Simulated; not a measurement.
# Collinear magnetic orders of 1 ML Ni on Ir(111), hcp site, 2 substrate layers

Does 1 ML Ni on Ir(111), hcp site, 2 substrate layers prefer parallel or opposed moments?

Method: PBE; plane-wave spin-polarised DFT, collinear, PAW, relaxation of atoms; PAW set soft_1.

## 1. The starting structure

The cell holds 3 atoms: 2 Ir and 1 Ni. Cell: a = 2.709 Å, b = 2.709 Å, c = 18.282 Å, α = 90.0°, β = 90.0°, γ = 120.0°. pseudomorphic film on the measured substrate lattice, hard-sphere layer spacings, unrelaxed, 14 A of vacuum. Vacuum lies along c.

## 2. A first, coarse relaxation

The atoms that the input leaves free are moved downhill until their forces fall under the threshold; the cell stays fixed.

input.yaml reads:

```yaml
crystal:
  lattice:
    - [2.709068, 0.0, 0.0]
    - [-1.354534, 2.346121, 0.0]
    - [0.0, 0.0, 18.28203]
  atoms:
    - { symbol: Ir, position: [0.0, 0.0, 0.38289] }
    - { symbol: Ir, position: [0.666667, 0.333333, 0.50388] }
    - { symbol: Ni, position: [0.0, 0.0, 0.61711], spin: 1.0 }
magnetization:
  spin_polarized: true
kpoints:
  mp_grid: { grid: [10, 10, 1] }
hamiltonian:
  xc: pbe
  pseudopotentials: { kind: paw, paw: { folder: soft_1 } }
scf:
  occupations: { method: fermi_dirac, width: 0.1 }
  lower_state_search: "off"
relax:
  adjacent_minimum: "off"
  f_tol: 0.05
  max_steps: 40
```

Started as:

```console
dft run input.yaml --threads 4 --pin off --max-ram 8192MiB --backend cpu --events-out ev --progress --plain --runs-dir out
```

Numbers of over 12 decimals in the logs are rounded to 6 here.

The program printed:

```text
Warning: the atoms were moved onto the symmetric positions of the space group found under crystal.symmetry.tolerance 1.0e-5 (fractional; no operation is sought that the atoms, as they stand in a round, miss by more than twice it, and no atom is moved by as much as it), and the run uses the moved positions. Before a round's move an operation carried an atom to 1.81e-6 Å from where it should land, the largest such dist [...]
Engine: dft, aarch64-unknown-linux-gnu
Pseudopotentials: kind: paw
Pseudopotential: Ir, paw, valence charge 17, recommended cutoff 420 eV (normal), soft_1/Ir.paw
Pseudopotential: Ni, paw, valence charge 18, recommended cutoff 420 eV (normal), soft_1/Ni.paw
Functional definition: PBE
  parameter kappa = 0.804
  parameter beta = 0.066725
  exchange = pbe_x(kappa = kappa, mu = beta*pi^2/3)
  correlation = pbe_c(beta = beta)
Crystal: 3 atoms, lattice volume = 116.197 Å³
Basis set: ecut = 420 eV, 2287 PW (Γ), exchange–correlation on 40×40×250 points (8 copies of the dense FFT grid, shifted against one another)
Bands: 32, of which v1, the nominal top of the filled ones, is band 26 counted from 1 (25 counted from 0)
Symmetry: 6 space group operations
Space group: P3m1 (ITA 156), of the structure as read, at distance tolerance 4.9e-5 Å
Magnetic group: BNS 156.49 (UNI 1279), of the structure as read, at distance tolerance 4.9e-5 Å
k-points: 14 of 100 (time reversal used)
Non-local potential: Ir, projectors of the file, l = 0: 3, l = 1: 2, l = 2: 2, l = 3: 1
Non-local potential: Ni, projectors of the file, l = 0: 3, l = 1: 2, l = 2: 3, l = 3: 1
PAW form: soft (Blöchl's): semilocal exchange-correlation on the pseudo side does not see the compensation charge
PAW one-centre angular grid: Ir, 590 points (default); XC on 64 Gauss nodes
PAW one-centre angular grid: Ni, 590 points (default); XC on 64 Gauss nodes
Initial density: superposition of atomic densities (neutral atoms: chi_scale 0, normalization atom)
Starting moments: Σ|m| = 1 μB on 1 of 3 sites
Initial wavefunctions: pseudopotential atomic-orbital guess
Functional: x = pbe(κ = 0.804, μ = 0.219515), c = pbe(β = 0.066725)
SCF iter   1: F=—  HF=-29713.453922 eV  |F-HF|=—  |Δ(HF+E_count)|=         —  Δρ=9.98e-2 (↑3.16e-2 ↓9.98e-2)  dr2=4.24e1  dr2_m=1.46e0  M=0.146 μB ∫|m|=0.176 μB  β_m=0.30  ethr=3.10e-3  ⟨swp⟩=8.2  Hψ=4444  notcnv=0
preconditioner: auto → LDOS  [metal: Δε(μ)=0.065 eV  Ē_g=6.936 eV  σ=0.100 eV  W_gap=0.16  n_scr=12 (ndim 8)  ℏωp=18.2 eV  f_vac=0.568  D(μ)=3.10/eV (n_scr^D=12)]
spin=Collinear: LDOS preconditioning applied to the charge; magnetization (m = ρ↑ − ρ↓) channel mixes plain (no charge-response kernel on spin).
SCF iter   2: F=—  HF=-29711.893004 eV  |F-HF|=—  |Δ(HF+E_count)|=    1.56e0  Δρ=2.41e-2 (↑1.58e-2 ↓2.41e-2)  dr2=8.15e0  dr2_m=2.35e-1  M=0.364 μB ∫|m|=0.431 μB  β_m=0.30  ethr=3.10e-3  ⟨swp⟩=2.9  Hψ=2019  notcnv=0  defer=4
SCF iter   3: F=—  HF=-29711.574424 eV  |F-HF|=—  |Δ(HF+E_count)|=   3.19e-1  Δρ=8.66e-3 (↑5.06e-3 ↓8.66e-3)  dr2=4.57e-1  dr2_m=2.11e-2  M=0.497 μB ∫|m|=0.567 μB  β_m=0.30  ethr=3.10e-3  ⟨swp⟩=2.1  Hψ=1499  notcnv=0  defer=4
SCF iter   4: F=—  HF=-29711.571177 eV  |F-HF|=—  |Δ(HF+E_count)|=   3.25e-3  Δρ=8.63e-3 (↑4.92e-3 ↓8.63e-3)  dr2=3.54e-1  dr2_m=6.82e-3  M=0.611 μB ∫|m|=0.684 μB  β_m=1.00  ethr=8.79e-4  ⟨swp⟩=2.1  Hψ=1130  notcnv=0  defer=4
SCF iter   5: F=—  HF=-29711.587170 eV  |F-HF|=—  |Δ(HF+E_count)|=   1.60e-2  Δρ=1.41e-2 (↑2.80e-3 ↓1.41e-2)  dr2=6.86e-1  dr2_m=4.14e-2  M=0.479 μB ∫|m|=0.575 μB  β_m=0.30  ethr=6.81e-4  ⟨swp⟩=2.0  Hψ=1249  notcnv=0  defer=4
SCF iter   6: F=—  HF=-29711.581029 eV  |F-HF|=—  |Δ(HF+E_count)|=   6.14e-3  Δρ=6.36e-3 (↑3.16e-3 ↓6.36e-3)  dr2=2.89e-1  dr2_m=3.43e-3  M=0.612 μB ∫|m|=0.705 μB  β_m=1.00  ethr=6.81e-4  ⟨swp⟩=2.0  Hψ=1314  notcnv=0  defer=4
[...]
SCF iter  12: F=—  HF=-29711.579272 eV  |F-HF|=—  |Δ(HF+E_count)|=   2.84e-5  Δρ=1.55e-4 (↑1.55e-4 ↓6.46e-5)  dr2=1.75e-4  dr2_m=1.10e-5  M=0.573 μB ∫|m|=0.670 μB  β_m=1.00  ethr=1.67e-8  ⟨swp⟩=4.2  Hψ=2824  notcnv=0
iter 13 did not close the SCF: its close was put off for the mixes of the spin-set hold (scf_convergence_deferred on its scf_iter line)
SCF iter  13: F=—  HF=-29711.579284 eV  |F-HF|=—  |Δ(HF+E_count)|=   1.20e-5  Δρ=9.40e-5 (↑9.40e-5 ↓8.88e-5)  dr2=1.50e-6  dr2_m=8.64e-6  M=0.573 μB ∫|m|=0.669 μB  β_m=0.30  ethr=1.67e-8  ⟨swp⟩=2.6  Hψ=3006  notcnv=0
SCF iter  14: F=—  HF=-29711.579294 eV  |F-HF|=—  |Δ(HF+E_count)|=   1.06e-5  Δρ=1.33e-4 (↑9.73e-5 ↓1.33e-4)  dr2=9.19e-6  dr2_m=1.40e-5  M=0.573 μB ∫|m|=0.668 μB  β_m=0.30  ethr=2.88e-9  ⟨swp⟩=1.9  Hψ=2581  notcnv=0
Mixer restart at iter 14: flushing history
spin-set hold released at iteration 14 (site moments contracting): the magnetisation degrees of freedom join the quasi-Newton model from the next iteration; the mixer history was flushed
SCF iter  15: F=—  HF=-29711.579301 eV  |F-HF|=—  |Δ(HF+E_count)|=   6.52e-6  Δρ=1.54e-4 (↑8.87e-5 ↓1.54e-4)  dr2=1.41e-5  dr2_m=1.57e-5  M=0.573 μB ∫|m|=0.667 μB  β_m=0.65  ethr=2.88e-9  ⟨swp⟩=3.0  Hψ=1931  notcnv=0
SCF iter  16: F=—  HF=-29711.579309 eV  |F-HF|=—  |Δ(HF+E_count)|=   8.01e-6  Δρ=1.61e-4 (↑8.15e-5 ↓1.61e-4)  dr2=1.91e-5  dr2_m=1.56e-5  M=0.572 μB ∫|m|=0.666 μB  β_m=0.33  ethr=2.88e-9  ⟨swp⟩=3.0  Hψ=2032  notcnv=0
SCF iter  17: F=—  HF=-29711.579315 eV  |F-HF|=—  |Δ(HF+E_count)|=   5.99e-6  Δρ=1.35e-4 (↑2.40e-5 ↓1.35e-4)  dr2=2.29e-5  dr2_m=6.48e-6  M=0.572 μB ∫|m|=0.664 μB  β_m=0.57  ethr=2.88e-9  ⟨swp⟩=3.5  Hψ=2135  notcnv=0
SCF iter  18: F=-29711.579307 eV  HF=-29711.579319 eV  |F-HF|=1.15e-5  |Δ(HF+E_count)|=   3.78e-6  Δρ=6.27e-5 (↑3.42e-5 ↓6.27e-5)  dr2=1.34e-5  dr2_m=3.13e-7  M=0.571 μB ∫|m|=0.660 μB  ethr=2.88e-9  ⟨swp⟩=3.9  Hψ=2487  notcnv=0
SCF 1 converged in 18 iterations: F = -29711.579307 eV  dr2 = 1.34e-5
[...]
relax step   1: F+E_penalty+E_count = -29711.57930701 eV  Δ(F+E_penalty+E_count) = +0.000e0 eV  max|allowed force component| = 3.021e-1 eV/Å  Δτ_max = 0.0000 Å  (18 SCF iters, dr2 threshold 6.25e-5 eV, accepted)
[...]
relax step   2: F+E_penalty+E_count = -29711.58314890 eV  Δ(F+E_penalty+E_count) = -3.842e-3 eV  max|allowed force component| = 3.581e-1 eV/Å  Δτ_max = 0.0451 Å  (9 SCF iters, dr2 threshold 5.70e-6 eV, accepted)
[...]
relax step   4: F+E_penalty+E_count = -29711.58829062 eV  Δ(F+E_penalty+E_count) = -1.245e-4 eV  max|allowed force component| = 1.503e-3 eV/Å  Δτ_max = 0.0027 Å  (9 SCF iters, accepted)
SCF converged after 9 iterations
Magnetization: 0.5152 μB (26.2576 up, 25.7424 down)
Absolute magnetization: 0.5897 μB (∫|ρ↑−ρ↓|, with the PAW one-centre terms)
Spin contamination: 0.0334 ħ² per cell (⟨S²⟩ above its minimum at these occupations)
Per-site moments (μB) at R_I (Å): [(0.00402252, 1.111659), (0.080339, 1.055306), (0.445826, 1.055306)]
Free energy (F): -29711.588291 eV
Harris-Foulkes:  -29711.588291 eV  (|F-HF|=4.19e-8)
Internal energy: -29711.419120 eV  (E = F + TS)
E sigma→0 (E₀):  -29711.503705 eV
Entropy (-TS):   -0.169171 eV (-56.390 meV/atom)
Fermi energy:    4.493354 eV
--- Per-component energies (eV) ---
  E_band       = -1398.691289
  E_kinetic    = 1414.219261
  E_local      = -57172.318874  (includes V_loc(G=0)·N_el)
  E_nonlocal   = 265.173881
  E_hartree    = 27956.373098
  E_xc         = -569.584077
  E_vxc        = -653.806440  (∫ρ·V_xc dr)
  E_paw        = -20189.599428  (= ΣΔE_a)
  E_vpaw       = -1164.711858  (= ΣTr[D̂ρ^β])
  E_aug_tail   = 0.001642  (compensation charges beyond the density's cutoff)
  E_ewald      = 18584.315378
  E_smearing   = -0.169171  (= −TS)
  E_closure    = -0.000000  (closes the sum)
  Σ components = -29711.588291   (vs F -29711.588291, Δ=0.00e0)
--- Forces (eV/Å), atoms counted from 1 ---
  atom   1  Ir    -0.00000000    -0.00000000     0.00149683
  atom   2  Ir     0.00000000     0.00000000    -0.00130451
  atom   3  Ni     0.00000000    -0.00000000    -0.00021048
  max |Σ_I F_I| component: 1.82e-5 eV/Å
--- Relaxed structure (4 steps of the walk, 4 accepted, 0 SCFs on fresh bases) ---
  F+E_penalty+E_count = -29711.58829062 eV   max|allowed force component| = 1.503e-3 eV/Å
  atoms:
    - { symbol: Ir, position: [2.077060940249402e-17, 1.2757702533417025e-17, 0.384353] }
    - { symbol: Ir, position: [0.666667, 0.333333, 0.504395] }
    - { symbol: Ni, position: [2.0274523286236072e-17, 1.1765530300901133e-17, 0.615132] }
```

Run time: 13 s. Hardware: 4 threads of Arm Neoverse V1, shared host; peak memory 0.43 GiB; 48 s of CPU time.

The steps of the relaxation:

```tsv
step	energy less that of the first step (eV)	largest force component (eV/Å)
1	0.0000	0.3021
2	-0.0038	0.3581
3	-0.0089	0.0627
4	-0.0090	0.0015
```

Forces are held to the 6 operations that the run works with; a distortion that breaks them can't arise in this run.

The atoms that moved most (Å):

```tsv
atom	dx	dy	dz	length
Ni3	0.000	0.000	-0.036	0.036
Ir1	0.000	0.000	0.027	0.027
Ir2	0.000	0.000	0.009	0.009
```

Final coordinates:

```
Ir Ni
1.0
     2.70907    0.00000    0.00000
    -1.35453    2.34612    0.00000
     0.00000    0.00000   18.28203
Ir Ni
2 1
Direct
  0.00000 0.00000 0.38435
  0.66667 0.33333 0.50439
  0.00000 0.00000 0.61513
```

The relaxation ends 3.0 meV an atom lower, with a largest force component of 0.0015 eV/Å.

## 3. Relaxation

The relaxation goes on from the geometry reached so far.

input.yaml, the sections that differ from step 2:

```yaml
crystal:
  lattice:
    - [2.70906759, 0.0, 0.0]
    - [-1.3545338, 2.34612135, 0.0]
    - [0.0, 0.0, 18.28203]
  atoms:
    - { symbol: Ir, position: [0.0, 0.0, 0.38435291] }
    - { symbol: Ir, position: [0.66666667, 0.33333333, 0.5043947] }
    - { symbol: Ni, position: [0.0, 0.0, 0.61513239], spin: 1.0 }
kpoints:
  mp_grid: { grid: [16, 16, 1] }
relax:
  adjacent_minimum: "off"
  f_tol: 0.01
  max_steps: 60
# magnetization, hamiltonian, scf: as in step 2
```

The program printed:

```text
[...]
Crystal: 3 atoms, lattice volume = 116.197 Å³
Basis set: ecut = 420 eV, 2287 PW (Γ), exchange–correlation on 40×40×250 points (8 copies of the dense FFT grid, shifted against one another)
Bands: 32, of which v1, the nominal top of the filled ones, is band 26 counted from 1 (25 counted from 0)
Symmetry: 6 space group operations
[...]
k-points: 30 of 256 (time reversal used)
[...]
Starting moments: Σ|m| = 1 μB on 1 of 3 sites
[...]
SCF iter   1: F=—  HF=-29713.473238 eV  |F-HF|=—  |Δ(HF+E_count)|=         —  Δρ=9.92e-2 (↑3.14e-2 ↓9.92e-2)  dr2=4.15e1  dr2_m=1.45e0  M=0.153 μB ∫|m|=0.185 μB  β_m=0.30  ethr=3.10e-3  ⟨swp⟩=8.6  Hψ=9742  notcnv=0
[...]
SCF iter  18: F=-29711.579397 eV  HF=-29711.579396 eV  |F-HF|=3.00e-7  |Δ(HF+E_count)|=   3.28e-8  Δρ=8.22e-6 (↑7.33e-6 ↓8.22e-6)  dr2=7.48e-8  dr2_m=3.22e-8  M=0.617 μB ∫|m|=0.687 μB  ethr=1.94e-9  ⟨swp⟩=2.5  Hψ=6265  notcnv=0
SCF 1 converged in 18 iterations: F = -29711.579397 eV  dr2 = 7.48e-8
[...]
relax step   1: F+E_penalty+E_count = -29711.57939651 eV  Δ(F+E_penalty+E_count) = +0.000e0 eV  max|allowed force component| = 1.678e-2 eV/Å  Δτ_max = 0.0000 Å  (18 SCF iters, dr2 threshold 2.50e-6 eV, accepted)
[...]
relax step   2: F+E_penalty+E_count = -29711.57940886 eV  Δ(F+E_penalty+E_count) = -1.235e-5 eV  max|allowed force component| = 1.887e-2 eV/Å  Δτ_max = 0.0027 Å  (9 SCF iters, accepted)
[...]
relax step   3: F+E_penalty+E_count = -29711.57942449 eV  Δ(F+E_penalty+E_count) = -1.563e-5 eV  max|allowed force component| = 2.789e-3 eV/Å  Δτ_max = 0.0011 Å  (8 SCF iters, accepted)
SCF converged after 8 iterations
Magnetization: 0.6207 μB (26.3104 up, 25.6896 down)
Absolute magnetization: 0.6918 μB (∫|ρ↑−ρ↓|, with the PAW one-centre terms)
[...]
Per-site moments (μB) at R_I (Å): [(0.023218, 1.112126), (0.106913, 1.055959), (0.501137, 1.055959)]
Free energy (F): -29711.579424 eV
[...]
Internal energy: -29711.403301 eV  (E = F + TS)
E sigma→0 (E₀):  -29711.491363 eV
Entropy (-TS):   -0.176123 eV (-58.708 meV/atom)
Fermi energy:    4.490543 eV
[...]
--- Forces (eV/Å), atoms counted from 1 ---
  atom   1  Ir     0.00000000     0.00000000     0.00101265
  atom   2  Ir    -0.00000000    -0.00000000    -0.00279930
  atom   3  Ni    -0.00000000     0.00000000     0.00175426
  max |Σ_I F_I| component: 3.24e-5 eV/Å
--- Relaxed structure (3 steps of the walk, 3 accepted, 0 SCFs on fresh bases) ---
  F+E_penalty+E_count = -29711.57942449 eV   max|allowed force component| = 2.789e-3 eV/Å
  atoms:
    - { symbol: Ir, position: [2.0559685587593038e-17, -6.167905696957429e-17, 0.384266] }
    - { symbol: Ir, position: [0.666667, 0.333333, 0.504384] }
    - { symbol: Ni, position: [2.0559685587593038e-17, -6.167905696957429e-17, 0.615231] }
```

Run time: 19 s. Hardware: 4 threads; peak memory 0.5 GiB.

Hardly anything moved in the relaxation; the energy changed by under 0.2 meV an atom.

## 4. Run 1 (ferro +)

The density is converged from the given moments; the state reached depends on that start.

All moments start parallel, the simplest order.

input.yaml, the sections that differ from step 3:

```yaml
crystal:
  lattice:
    - [2.70906759, 0.0, 0.0]
    - [-1.3545338, 2.34612135, 0.0]
    - [0.0, 0.0, 18.28203]
  atoms:
    - { symbol: Ir, position: [0.0, 0.0, 0.38426574] }
    - { symbol: Ir, position: [0.66666667, 0.33333333, 0.50438355] }
    - { symbol: Ni, position: [0.0, 0.0, 0.6152307], spin: 1.0 }
scf:
  occupations: { method: fermi_dirac, width: 0.1 }
checkpoint:
  write: ground.run
  compress: false
  write_wavefunctions: false
  write_every: 100000
# magnetization, kpoints, hamiltonian: as in step 3
# relax: removed
```

The program printed:

```text
[...]
Crystal: 3 atoms, lattice volume = 116.197 Å³
Basis set: ecut = 420 eV, 2287 PW (Γ)
Bands: 32, of which v1, the nominal top of the filled ones, is band 26 counted from 1 (25 counted from 0)
Symmetry: 6 space group operations
[...]
k-points: 30 of 256 (time reversal used)
[...]
Starting moments: Σ|m| = 1 μB on 1 of 3 sites
[...]
SCF iter   1: F=—  HF=-29710.804518 eV  |F-HF|=—  |Δ(HF+E_count)|=         —  Δρ=1.46e-2 (↑1.17e-2 ↓1.46e-2)  dr2=1.78e0  dr2_m=1.55e-2  M=0.926 μB ∫|m|=0.990 μB  β_m=0.30  ethr=3.10e-3  ⟨swp⟩=8.6  Hψ=9729  notcnv=0
[...]
SCF iter  17: F=-29711.579392 eV  HF=-29711.579392 eV  |F-HF|=2.27e-8  |Δ(HF+E_count)|=  9.57e-10  Δρ=2.45e-6 (↑9.79e-7 ↓2.45e-6)  dr2=2.37e-8  dr2_m=7.03e-10  M=0.621 μB ∫|m|=0.691 μB  ethr=4.84e-11  ⟨swp⟩=1.6  Hψ=5184  notcnv=0
SCF 1 converged in 17 iterations: F = -29711.579392 eV  dr2 = 2.37e-8
[...]
at 2 of the mixer's solves, the last at iteration 5, it left a direction of its history that read negative out of its fit and stepped the other way along it
SCF converged after 17 iterations
Magnetization: 0.6207 μB (26.3104 up, 25.6896 down)
Absolute magnetization: 0.6918 μB (∫|ρ↑−ρ↓|, with the PAW one-centre terms)
[...]
Per-site moments (μB) at R_I (Å): [(0.023218, 1.112126), (0.106915, 1.055959), (0.501130, 1.055959)]
Free energy (F): -29711.579392 eV
[...]
Internal energy: -29711.403270 eV  (E = F + TS)
E sigma→0 (E₀):  -29711.491331 eV
Entropy (-TS):   -0.176123 eV (-58.708 meV/atom)
Fermi energy:    4.490609 eV
[...]
```

Elapsed: 9.4 s, on 4 threads; peak memory 0.47 GiB.

The column dr2 measures how far the density is from self-consistency, as an energy; F and HF (Harris–Foulkes) agree once it is small.

Site moment by atom:

```tsv
atom	site moment (μB)
Ir1	0.023
Ir2	0.107
Ni3	0.501
```

The run ends ferromagnetic, with moments up to 0.501 μB.

[end of part 1 of 2]

[Logs and program files are shortened in this print: banners, set-up blocks, solver, clock and traceback lines can be left out without a mark of their own.]

[Logs are printed without paths, hosts, clocks, repeated set-up lines and the standing remarks that a program may print on its own settings, such as how far it seeks lower states.]

[Hosts, paths, dates, database ids (printed as entryN), source tags and the programs' standing remarks are cut or masked in the printed files.]

[Where a cell is said to come from a database of computed structures, the database is the Materials Project.]
